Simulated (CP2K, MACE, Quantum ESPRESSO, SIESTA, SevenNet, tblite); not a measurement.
# How strongly do the parts of twisted Janus MoSSe/2H-WSe2 double bilayer, 21.79° (84 atoms) bind? Programs compared

How much energy holds the two parts of twisted Janus MoSSe/2H-WSe2 double bilayer, 21.79° (84 atoms) together at one geometry, and how far do cheaper bases, tight binding and learned potentials lie from plane waves?

Results are calculated, not measured.

### Step 1. The cell

The cell holds 84 atoms (14 Mo, 14 S, 42 Se and 14 W), with edges of 8.61, 8.61 and 37.21 Å. Recipe: Janus MoSSe (a = 3.22 Å) under 2H-WSe2 (a = 3.285 Å), double bilayer, commensurate cell of 7 unit cells a layer, twist 21.79 deg, both strained to the mean lattice constant; facing planes 3.34, 3.3, 3.39 Å apart; 14 Å of vacuum; layers as built, displaced by a Gaussian of 0.01 Å. Regions: layer 1, 21 atoms; layer 2, 21 atoms; layer 3, 21 atoms; layer 4, 21 atoms.

### Step 2. The reference input

Quantum ESPRESSO 7.5: Kohn-Sham DFT, PBE+D3(BJ), SSSP efficiency 1.3.0 pseudopotentials, plane waves. Its input, pw.in, for the unchanged cell:

```
&control
  calculation = 'scf'
  pseudo_dir = './pseudo'
  outdir = './tmp'
  disk_io = 'none'
  tprnfor = .true.
/
&system
  ibrav = 0
  nat = 84
  ntyp = 4
  ecutwfc = 45
  ecutrho = 360
  nosym = .true.
  occupations = 'smearing'
  smearing = 'fd'
  degauss = 0.003675
  vdw_corr = 'dft-d3'
  dftd3_version = 4
  dftd3_threebody = .false.
/
&electrons
  conv_thr = 4.2e-07
  electron_maxstep = 100
  mixing_beta = 0.4
  mixing_mode = 'local-TF'
  diagonalization = 'david'
/
ATOMIC_SPECIES
Mo 95.950 Mo.upf
S 32.060 S.upf
Se 78.971 Se.upf
W 183.840 W.upf
CELL_PARAMETERS angstrom
8.60530 0.00000 0.00000
-4.30265 7.45241 0.00000
0.00000 0.00000 37.21000
ATOMIC_POSITIONS crystal
Mo 0.19046 0.23786 0.23360
S 0.23810 0.04754 0.27475
Se 0.23948 0.04828 0.18793
Mo 0.33192 0.66494 0.23433
[... 78 atom lines left out ...]
Se 0.36060 0.49995 0.81199
Se 0.35581 0.49720 0.72131
K_POINTS gamma
```

```console
$ OMP_NUM_THREADS=1 mpirun -np 4 pw.x -in pw.in > output.txt
```

Wall time 24 min (4 MPI ranks of Arm Neoverse V1, shared host); peak memory 7.9 GiB.

It converged with an r.m.s. force component of 0.25 eV/Å.

### Step 3. Programs and settings

Every level solves the same cells as single points, and levels with atom-centred bases add cells with ghost atoms. CPU time is summed over a level's finished runs, on a host shared with the other runs, so it is rough; the force column is the median over cells of the r.m.s. difference of force components from the reference.

| level | basis or training data | k-points | runs finished | CPU time | peak memory (GiB) | force difference (meV/Å) |
| --- | --- | --- | --- | --- | --- | --- |
| QE, PBE+D3(BJ) | plane waves, SSSP efficiency, 45/360 Ry | Γ | 3 of 3 | 2.7 h | 7.9 | reference |
| CP2K double zeta, PBE+D3(BJ) | DZVP-MOLOPT-SR, GTH-PBE potentials, 600 Ry | Γ | 5 of 5 | - | - | 45 |
| tblite GFN1-xTB | tight binding with its own dispersion term | Γ | 3 of 3 | - | - | 338 |
| MACE MP-0b3 medium | trained on PBE(+U) plane-wave data | - | 3 of 3 | - | - | 91 |
| SevenNet l3i5 | trained on PBE(+U) plane-wave data | - | 3 of 3 | - | - | 98 |

The reference's own r.m.s. force component runs from 233 to 296 meV/Å over these cells.

### Step 4. Interaction energy

Whole cell less its two parts, each frozen at its place in the whole and solved in the same cell at the same level, so that each level's energy zero cancels. The face is 64.13 Å²; the nearest atoms of the two parts stand 3.85 Å apart. Counterpoise: each part solved again with the other's basis functions left in place, without its atoms.

```csv
level,interaction (eV),per area (meV/Å²),with counterpoise (meV/Å²),pairwise dispersion term (meV/Å²),the rest (meV/Å²),"net force on the upper part, outwards (eV/Å)"
"QE, PBE+D3(BJ)",-2.094,-32.6,-,-37.0,4.3,-0.61
"CP2K double zeta, PBE+D3(BJ)",-2.122,-33.1,-31.8,-36.4,3.3,-0.57
tblite GFN1-xTB,-1.471,-22.9,-,-,-,-1.00
MACE MP-0b3 medium,0.343,5.3,-,-,-,0.54
SevenNet l3i5,0.165,2.6,-,-,-,0.56
```

The rest is the uncorrected interaction less the dispersion term. Worked for the reference: -86035.6719 eV for the whole, less -62552.0244 and -23481.5540 eV for the parts, leaves -2.0935 eV; over 64.13 Å² that is -32.6 meV/Å², or -0.52 J/m².

### Step 5. Gaps

Highest filled to lowest empty Kohn-Sham level on the runs' k-points, in eV; a dash marks partly filled levels or a spacing under 0.15 eV.

```csv
level,whole,lower part,upper part
"QE, PBE+D3(BJ)",0.56,0.60,2.38
"CP2K double zeta, PBE+D3(BJ)",0.52,0.56,2.39
```

### Step 6. What came out

With plane waves (PBE+D3(BJ)) the parts bind by 32.6 meV/Å² at this geometry: the dispersion term gives -37.0 and the rest 4.3 meV/Å². The reference's net force on the upper part is 0.61 eV/Å towards the lower one, so its minimum lies at another spacing. CP2K double zeta, PBE+D3(BJ) gives -33.1 meV/Å²; counterpoise takes 1.3 off the binding and leaves -31.8, both within 1 meV/Å² of the reference.

CP2K double zeta, PBE+D3(BJ) shares the reference's dispersion term within 1 meV/Å², so agreement with it tests only the rest. The net force on the upper part has the other sign in MACE MP-0b3 medium and SevenNet l3i5. The learned potentials give 5.3 (MACE MP-0b3 medium) and 2.6 (SevenNet l3i5) meV/Å². They carry no dispersion term, so the fair yardstick is the reference without it, 4.3 meV/Å². tblite GFN1-xTB gives -22.9 meV/Å², 0.70 times the reference. The gap of the whole cell runs from 0.52 to 0.56 eV over the DFT levels.

**Limits.** A layer with unlike faces bears a dipole, and the binding hangs on which face it turns to the gap (see the recipe and the input). The parts are frozen, so their deformation isn't counted. Without counterpoise, atom-centred bases tend to overbind, since each part borrows the other's functions; counterpoise can overcorrect a small basis. The parts also feel their periodic images across the vacuum, and no dipole correction is made. No level relaxed the geometry, so these aren't equilibrium binding energies. The reference samples only Γ, in a cell whose shortest periodic width is 7 Å. Spin–orbit coupling is left out, which matters for the levels of the heavy elements. The reference isn't exact: its cutoffs and mesh weren't converged further here. The learned potentials mimic data converged in k, so the sampling error of the reference's coarse mesh counts against them here, while programs on the same mesh share it. The reference has no spin polarisation, so local moments can't form. Where levels are smeared, the DFT runs use Fermi–Dirac occupations at 580 K (0.05 eV), and energies are free energies.

[Logs are printed without paths, hosts, clocks, repeated set-up lines and the standing remarks that a program may print on its own settings, such as how far it seeks lower states.]

[Hosts, paths, dates, database ids (printed as entryN), source tags and the programs' standing remarks are cut or masked in the printed files.]
